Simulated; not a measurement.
# Photoemission of amorphous SiO, part 2 of 7

Aim: make a small model of amorphous SiO and see how disorder spreads its core levels and valence spectrum.

DFT, LDA, plane-wave PAW, default files, scalar-relativistic.

So far: Set-up; Relaxation.

### 3. Dynamics at 3400 K

A short run with the thermostat set to 3400 K, starting from rest and too brief to equilibrate, lets the random network rearrange; the cutoff and mesh are cut down, since only a plausible structure is wanted. It starts from the last accepted geometry of the run before, which hadn't met its force target.

Contents of input.yaml:

```yaml
crystal:
  lattice:
    - [7.9933902033, 0.0, 0.0]
    - [0.0, 7.9933902033, 0.0]
    - [0.0, 0.0, 7.9933902033]
  atoms:
    - { symbol: Si, position: [-0.00082243, 0.28997421, 0.82697689] }
    - { symbol: Si, position: [0.63004956, 0.08744237, 0.54160736] }
    - { symbol: Si, position: [0.51715491, 0.21160221, 0.79233052] }
    - { symbol: Si, position: [0.08603308, 0.2753166, 0.30734969] }
    - { symbol: Si, position: [0.43666153, 0.573542, 0.77988886] }
    - { symbol: Si, position: [0.68279151, 0.29963444, 0.00818514] }
    - { symbol: Si, position: [1.00869091, 0.6691849, 0.37053402] }
    - { symbol: Si, position: [0.92294331, 0.07101255, 0.62750934] }
    - { symbol: Si, position: [0.13594294, 0.74784464, 0.75073002] }
    - { symbol: Si, position: [0.79152623, 0.84478098, 0.21705721] }
    - { symbol: Si, position: [0.20511359, 0.74906302, 0.15429598] }
    - { symbol: Si, position: [0.53087412, 0.58187576, 1.07615164] }
    - { symbol: Si, position: [0.47897099, 0.02950788, 0.27630166] }
    - { symbol: Si, position: [0.69952622, 0.39809141, 0.6438646] }
    - { symbol: Si, position: [0.40529236, 0.30445955, 0.32091152] }
    - { symbol: O, position: [0.8924042, 0.43535495, 0.70832011] }
    - { symbol: O, position: [1.00340429, 0.89573658, 0.69947192] }
    - { symbol: O, position: [0.33928595, 0.59086331, 0.15332831] }
    - { symbol: O, position: [0.54653744, 0.37637259, 0.16824401] }
    - { symbol: O, position: [0.88218301, 0.25602829, 0.00938926] }
    - { symbol: O, position: [0.6707881, 1.02072735, 0.18525143] }
    - { symbol: O, position: [1.02172868, 0.14183006, 0.45706639] }
    - { symbol: O, position: [0.14990748, 0.76973597, 0.95466902] }
    - { symbol: O, position: [0.32666715, 0.90644868, 0.2184969] }
    - { symbol: O, position: [0.68604445, 0.28674291, 0.4654353] }
    - { symbol: O, position: [0.68551789, 0.50417556, 0.95652418] }
    - { symbol: O, position: [0.58254994, 0.56922431, 0.63031641] }
    - { symbol: O, position: [0.63644347, 0.71249656, 0.19081941] }
    - { symbol: O, position: [0.37775524, 0.37389442, 0.78714086] }
    - { symbol: O, position: [1.00158178, 0.46205126, 0.35057678] }
kpoints:
  mp_grid: { grid: [1, 1, 1] }
scf:
  occupations: { method: fermi_dirac, width: 0.1 }
  n_extra_bands: 21
hamiltonian:
  xc: lda
  pseudopotentials: { kind: paw }
output:
  forces: true
basis:
  ecutwfc: 320
md:
  timestep: 1.5
  n_steps: 150
  ensemble: nvt_langevin
  temperature: 3400
  seed: 0
```

Started as:

```console
dft run input.yaml --threads 3 --pin off --max-ram 8192MiB --backend cpu --events-out ev --progress --plain --runs-dir out
```

Numbers of over 12 decimals in the logs are rounded to 6 here.

Output:

```text
Warning: md: disabling space-group detection — thermal motion breaks the input geometry's symmetry, so no spatial operation reduces the k-mesh or symmetrises the density; time reversal is kept, so that k and −k are solved as one point where they differ and the mesh holds both, and exact exchange and, on two spinor components, a DFT+U term hold to it where the run has them: on two components no moment then forms, and  [...]
[...]
Crystal: 30 atoms, lattice volume = 510.732 Å³
Basis set: ecut = 320 eV, 6619 PW (Γ)
Bands: 96, of which v1, the nominal top of the filled ones, is band 75 counted from 1 (74 counted from 0)
Symmetry: 1 space group operations
k-points: 1
[...]
SCF iter   1: F=—  HF=-17459.846028 eV  |F-HF|=—  |Δ(HF+E_count)|=         —  Δρ=1.68e-2  dr2=1.17e0  ethr=1.77e-3  ⟨swp⟩=8.0  Hψ=503  notcnv=0
[...]
SCF iter  11: F=-17459.524671 eV  HF=-17459.524671 eV  |F-HF|=7.97e-10  |Δ(HF+E_count)|=   6.33e-9  Δρ=8.50e-7  dr2=3.21e-9  ethr=2.00e-11  ⟨swp⟩=4.0  Hψ=312  notcnv=0
SCF 1 converged in 11 iterations: F = -17459.524671 eV  dr2 = 3.21e-9
[...]
md step     0: t =     0.00 fs  T =     0.0 K  F+E_penalty+E_count = -17459.52467070 eV  E_kin = 0.000000 eV  (11 SCF iters)
[...]
SCF iter   1: F=—  HF=-17459.523859 eV  |F-HF|=—  |Δ(HF+E_count)|=         —  Δρ=5.47e-4  dr2=1.40e-3  ethr=5.69e-7  ⟨swp⟩=3.0  Hψ=434  notcnv=0
eigensolver tolerance schedule calibrated: the retry pair's looser diagonalisation under-reported the residual by θ = 0.39 (0.10/decade); ethr = c·dr2/N_el runs at the constant in force after the calibration composes with the one it found (an armed cap, an earlier calibration), c = 9.2e-2
[...]
SCF iter   2: F=—  HF=-17459.523745 eV  |F-HF|=—  |Δ(HF+E_count)|=   1.14e-4  Δρ=3.84e-4  dr2=1.19e-3  ethr=5.69e-7  ⟨swp⟩=2.0  Hψ=171  notcnv=0
[...]
SCF iter   7: F=-17459.523370 eV  HF=-17459.523370 eV  |F-HF|=1.37e-8  |Δ(HF+E_count)|=   1.44e-8  Δρ=1.69e-6  dr2=2.06e-8  ethr=1.84e-11  ⟨swp⟩=5.0  Hψ=311  notcnv=0
SCF 2 converged in 7 iterations: F = -17459.523370 eV  dr2 = 2.06e-8
md step     1: t =     1.50 fs  T =   107.3 K  F+E_penalty+E_count = -17459.52336973 eV  E_kin = 0.416173 eV  (7 SCF iters)
[...]
SCF iter   8: F=-17459.503208 eV  HF=-17459.503208 eV  |F-HF|=5.25e-9  |Δ(HF+E_count)|=   7.70e-9  Δρ=1.28e-6  dr2=8.94e-9  ethr=2.00e-11  ⟨swp⟩=5.0  Hψ=313  notcnv=0
SCF 3 converged in 8 iterations: F = -17459.503208 eV  dr2 = 8.94e-9
md step     2: t =     3.00 fs  T =   224.9 K  F+E_penalty+E_count = -17459.50320805 eV  E_kin = 0.872279 eV  (8 SCF iters)
[... from here on, the SCF cycles and remarks between the steps are left out ...]
md step     3: t =     4.50 fs  T =   308.3 K  F+E_penalty+E_count = -17459.44837717 eV  E_kin = 1.195567 eV  (8 SCF iters)
md step     4: t =     6.00 fs  T =   356.8 K  F+E_penalty+E_count = -17459.36079609 eV  E_kin = 1.383676 eV  (8 SCF iters)
md step     5: t =     7.50 fs  T =   388.1 K  F+E_penalty+E_count = -17459.24410529 eV  E_kin = 1.504803 eV  (6 SCF iters)
md step     6: t =     9.00 fs  T =   477.3 K  F+E_penalty+E_count = -17459.09344318 eV  E_kin = 1.850895 eV  (7 SCF iters)
md step     7: t =    10.50 fs  T =   516.2 K  F+E_penalty+E_count = -17458.89361214 eV  E_kin = 2.001696 eV  (6 SCF iters)
md step     8: t =    12.00 fs  T =   521.3 K  F+E_penalty+E_count = -17458.67341743 eV  E_kin = 2.021632 eV  (6 SCF iters)
md step     9: t =    13.50 fs  T =   556.4 K  F+E_penalty+E_count = -17458.47280398 eV  E_kin = 2.157649 eV  (7 SCF iters)
md step    10: t =    15.00 fs  T =   706.4 K  F+E_penalty+E_count = -17458.29811265 eV  E_kin = 2.739095 eV  (8 SCF iters)
md step    11: t =    16.50 fs  T =   741.3 K  F+E_penalty+E_count = -17458.13096675 eV  E_kin = 2.874523 eV  (7 SCF iters)
md step    12: t =    18.00 fs  T =   779.1 K  F+E_penalty+E_count = -17457.96201027 eV  E_kin = 3.021073 eV  (7 SCF iters)
md step    13: t =    19.50 fs  T =   856.2 K  F+E_penalty+E_count = -17457.79768454 eV  E_kin = 3.320161 eV  (7 SCF iters)
md step    14: t =    21.00 fs  T =   875.6 K  F+E_penalty+E_count = -17457.63630690 eV  E_kin = 3.395228 eV  (7 SCF iters)
md step    15: t =    22.50 fs  T =  1099.9 K  F+E_penalty+E_count = -17457.45883714 eV  E_kin = 4.265271 eV  (7 SCF iters)
md step    16: t =    24.00 fs  T =  1130.1 K  F+E_penalty+E_count = -17457.21142230 eV  E_kin = 4.382391 eV  (7 SCF iters)
md step    17: t =    25.50 fs  T =  1122.8 K  F+E_penalty+E_count = -17456.88258874 eV  E_kin = 4.353909 eV  (7 SCF iters)
md step    18: t =    27.00 fs  T =  1041.1 K  F+E_penalty+E_count = -17456.56800859 eV  E_kin = 4.037268 eV  (7 SCF iters)
md step    19: t =    28.50 fs  T =  1038.7 K  F+E_penalty+E_count = -17456.36765910 eV  E_kin = 4.027902 eV  (7 SCF iters)
md step    20: t =    30.00 fs  T =  1093.8 K  F+E_penalty+E_count = -17456.29579403 eV  E_kin = 4.241521 eV  (9 SCF iters)
md step    21: t =    31.50 fs  T =  1076.2 K  F+E_penalty+E_count = -17456.30677412 eV  E_kin = 4.173423 eV  (7 SCF iters)
md step    22: t =    33.00 fs  T =  1069.1 K  F+E_penalty+E_count = -17456.29235765 eV  E_kin = 4.145569 eV  (7 SCF iters)
md step    23: t =    34.50 fs  T =  1085.4 K  F+E_penalty+E_count = -17456.21816414 eV  E_kin = 4.209099 eV  (7 SCF iters)
md step    24: t =    36.00 fs  T =  1076.7 K  F+E_penalty+E_count = -17456.09967409 eV  E_kin = 4.175120 eV  (8 SCF iters)
md step    25: t =    37.50 fs  T =  1057.8 K  F+E_penalty+E_count = -17455.96180247 eV  E_kin = 4.102092 eV  (7 SCF iters)
md step    26: t =    39.00 fs  T =  1161.8 K  F+E_penalty+E_count = -17455.85314792 eV  E_kin = 4.505069 eV  (7 SCF iters)
md step    27: t =    40.50 fs  T =  1202.0 K  F+E_penalty+E_count = -17455.75915661 eV  E_kin = 4.661104 eV  (7 SCF iters)
md step    28: t =    42.00 fs  T =  1301.7 K  F+E_penalty+E_count = -17455.62649841 eV  E_kin = 5.047737 eV  (6 SCF iters)
md step    29: t =    43.50 fs  T =  1261.6 K  F+E_penalty+E_count = -17455.46176762 eV  E_kin = 4.892222 eV  (7 SCF iters)
md step    30: t =    45.00 fs  T =  1327.3 K  F+E_penalty+E_count = -17455.31773988 eV  E_kin = 5.146859 eV  (9 SCF iters)
md step    31: t =    46.50 fs  T =  1397.3 K  F+E_penalty+E_count = -17455.22461782 eV  E_kin = 5.418340 eV  (7 SCF iters)
md step    32: t =    48.00 fs  T =  1433.0 K  F+E_penalty+E_count = -17455.23150758 eV  E_kin = 5.556757 eV  (8 SCF iters)
md step    33: t =    49.50 fs  T =  1454.9 K  F+E_penalty+E_count = -17455.35477492 eV  E_kin = 5.641857 eV  (8 SCF iters)
md step    34: t =    51.00 fs  T =  1533.0 K  F+E_penalty+E_count = -17455.47900179 eV  E_kin = 5.944549 eV  (8 SCF iters)
md step    35: t =    52.50 fs  T =  1678.0 K  F+E_penalty+E_count = -17455.50907834 eV  E_kin = 6.507091 eV  (8 SCF iters)
md step    36: t =    54.00 fs  T =  1658.3 K  F+E_penalty+E_count = -17455.41120806 eV  E_kin = 6.430693 eV  (9 SCF iters)
md step    37: t =    55.50 fs  T =  1608.6 K  F+E_penalty+E_count = -17455.20026422 eV  E_kin = 6.237819 eV  (9 SCF iters)
md step    38: t =    57.00 fs  T =  1620.7 K  F+E_penalty+E_count = -17454.94961604 eV  E_kin = 6.284801 eV  (8 SCF iters)
md step    39: t =    58.50 fs  T =  1520.8 K  F+E_penalty+E_count = -17454.70042594 eV  E_kin = 5.897290 eV  (9 SCF iters)
[...]
md step    58: t =    87.00 fs  T =  1830.6 K  F+E_penalty+E_count = -17453.21175941 eV  E_kin = 7.098515 eV  (7 SCF iters)
md step    59: t =    88.50 fs  T =  2026.9 K  F+E_penalty+E_count = -17453.44969259 eV  E_kin = 7.859851 eV  (8 SCF iters)
md step    60: t =    90.00 fs  T =  2135.6 K  F+E_penalty+E_count = -17453.68352602 eV  E_kin = 8.281493 eV  (9 SCF iters)
md step    61: t =    91.50 fs  T =  2237.5 K  F+E_penalty+E_count = -17453.90387265 eV  E_kin = 8.676739 eV  (7 SCF iters)
md step    62: t =    93.00 fs  T =  2321.2 K  F+E_penalty+E_count = -17453.99601210 eV  E_kin = 9.001175 eV  (8 SCF iters)
md step    63: t =    94.50 fs  T =  2385.1 K  F+E_penalty+E_count = -17453.92304489 eV  E_kin = 9.249080 eV  (8 SCF iters)
md step    64: t =    96.00 fs  T =  2433.5 K  F+E_penalty+E_count = -17453.70037584 eV  E_kin = 9.436461 eV  (8 SCF iters)
md step    65: t =    97.50 fs  T =  2295.1 K  F+E_penalty+E_count = -17453.31599024 eV  E_kin = 8.899807 eV  (7 SCF iters)
md step    66: t =    99.00 fs  T =  2253.9 K  F+E_penalty+E_count = -17452.84560145 eV  E_kin = 8.740348 eV  (8 SCF iters)
md step    67: t =   100.50 fs  T =  2306.7 K  F+E_penalty+E_count = -17452.41891415 eV  E_kin = 8.944797 eV  (8 SCF iters)
md step    68: t =   102.00 fs  T =  2275.5 K  F+E_penalty+E_count = -17452.11569965 eV  E_kin = 8.823834 eV  (8 SCF iters)
SCF iter   1: F=—  HF=-17451.905084 eV  |F-HF|=—  |Δ(HF+E_count)|=         —  Δρ=6.61e-4  dr2=1.66e-3  ethr=1.61e-5  ⟨swp⟩=5.0  Hψ=297  notcnv=0  defer=2
[...]
SCF iter   8: F=-17451.904562 eV  HF=-17451.904562 eV  |F-HF|=9.15e-9  |Δ(HF+E_count)|=   4.96e-9  Δρ=1.93e-6  dr2=1.84e-8  ethr=2.00e-11  ⟨swp⟩=4.0  Hψ=311  notcnv=0
SCF 70 converged in 8 iterations: F = -17451.904562 eV  dr2 = 1.84e-8
md step    69: t =   103.50 fs  T =  2173.2 K  F+E_penalty+E_count = -17451.90456167 eV  E_kin = 8.427364 eV  (8 SCF iters)
[...]
SCF iter  10: F=-17451.779003 eV  HF=-17451.779003 eV  |F-HF|=2.03e-9  |Δ(HF+E_count)|=   8.95e-9  Δρ=1.28e-6  dr2=1.04e-8  ethr=2.00e-11  ⟨swp⟩=4.0  Hψ=312  notcnv=0
SC
```

Wall time 2.2 min (3 threads of Intel Xeon at 2.80GHz (Skylake/Cascade Lake), shared host); peak memory 0.44 GiB; 5 min of CPU time.

Rows from the run:

```
time (fs)  T (K)  potential (meV/atom)
      0.0      0                   0.0
     15.0    706                  40.9
     30.0   1094                 107.6
     45.0   1327                 140.2
     60.0   1621                 168.6
     75.0   1573                 228.9
     90.0   2136                 194.7
    105.0   2125                 258.2
    120.0   2922                 271.8
    135.0   2068                 401.0
    150.0   2381                 366.9
    165.0   2297                 331.8
    180.0   2994                 256.7
    195.0   2710                 266.8
    210.0   3138                 265.6
    225.0   2142                 301.5
```

Mean square displacement at the end: Si 0.48 Å², O 0.71 Å².

Positions (Å) and forces (eV/Å) at 225.0 fs:

```xyz
30
Lattice="7.993 0.000 0.000 0.000 7.993 0.000 0.000 0.000 7.993" Properties=species:S:1:pos:R:3:forces:R:3 pbc="T T T"
Si    0.490    4.292    6.003   -1.515   -0.167   -1.544
Si    5.688    0.484    4.015    1.325    1.268    0.969
Si    4.027    2.083    6.031    0.934    0.678   -0.257
Si    0.903    2.751    1.527   -0.472   -4.564   -1.067
Si    3.834    4.964    5.741   -1.989   -1.388   -4.730
Si    6.449    2.116   -0.775    1.142    0.134    2.857
Si    8.474    5.607    2.654   -0.046   -0.233   -1.086
Si    8.368    0.494    3.925    0.603   -0.566   -0.174
Si    2.007    6.625    5.157   -0.314   -2.112    3.417
Si    6.383    7.291    1.366    5.219   -4.901    4.370
Si    2.060    6.561    0.644    0.118    0.730    0.348
Si    4.680    4.817    8.782   -2.653    1.705   -3.812
Si    4.415    0.419    2.144   -0.744    1.156   -1.576
Si    5.734    3.246    4.541   -0.981    1.446    0.799
Si    3.503    2.602    2.358   -1.276   -0.062    0.464
O     7.214    3.876    4.893    2.487    0.417    1.228
O     9.998    7.879    4.112   -0.690   -0.124    1.292
O     3.008    5.213    0.586    0.438    0.977    2.512
O     4.412    3.300    1.204    1.496    0.413   -0.639
O     7.220    2.628    0.807   -0.447   -1.656   -3.766
O     5.576    8.150    0.471   -4.026    3.767   -2.605
O     8.755    1.328    2.647   -0.136    2.305   -1.711
O     1.641    7.048    7.041    1.118   -0.581   -0.230
O     3.112    7.668    1.735   -2.116   -2.682   -2.427
O     6.017    2.163    3.313   -0.239   -0.759    0.940
O     4.562    5.199    7.029    4.934    0.100    5.207
O     4.999    4.873    4.479   -1.261   -1.978    0.373
O     5.972    5.605    1.458   -1.943    0.018   -1.145
O     2.918    3.407    6.141    1.167    1.457   -1.199
O     8.282    3.991    2.202   -0.132    5.199    3.194
```

From the last frames. Pair distribution g(r) against r; read off at these points:

```
r (Å)  Si–Si   Si–O    O–O
 0.03      0      0      0
 0.24      0      0      0
 0.38      0      0      0
 0.59      0      0      0
 0.80      0      0      0
 1.01      0      0      0
 1.15      0      0      0
 1.36      0      0      0
 1.57      0   3.65      0
 1.78      0   3.96      0
 1.92      0   1.05      0
 2.13      0      0  0.284
 2.34   1.18      0  0.118
 2.48  0.524  0.209   1.47
 2.62   1.78  0.141   2.25
 2.69   1.07  0.267   1.51
 2.90   1.38  0.613   2.45
 3.04   2.09  0.732   1.19
 3.11   1.40  0.400   1.20
 3.25  0.793   1.16  0.916
 3.46   1.19   1.80  0.377
 3.67  0.814   1.65  0.670
 3.81   1.02   1.22  0.489
 4.02  0.279   1.02  0.679
 4.16   1.53   1.17  0.708
 4.23   1.15  0.811  0.469
 4.30   1.67  0.960  0.837
 4.44   1.08   1.28  0.818
 4.58  0.677  0.569   1.75
 4.79  0.816   1.04  0.563
 5.00   1.39  0.775   1.08
 5.07   1.41  0.741   1.03
 5.21  0.523   1.41   1.81
 5.35  0.789  0.846  0.902
 5.56   1.11  0.794  0.919
```

Beyond half the shortest lattice vector, 4.0 Å, g(r) counts periodic images.

This step gave:

* free energy: -17450.4806 eV
* energy at zero smearing: -17450.3178 eV
* smearing term TS: 0.3256 eV
* Fermi energy: 4.114 eV
* gap by band count: 0.1676 eV
* symmetry operations: 1

(Continued in part 3 of 7.)

[Logs are printed without paths, hosts, clocks, repeated set-up lines and the standing remarks that a program may print on its own settings, such as how far it seeks lower states.]

[Hosts, paths, dates, database ids (printed as entryN), source tags and the programs' standing remarks are cut or masked in the printed files.]

[Maps of the electrostatic potential energy from the program leave out the sawtooth potential of an applied field or a dipole correction, so their vacuum need not be flat; work functions include it.]
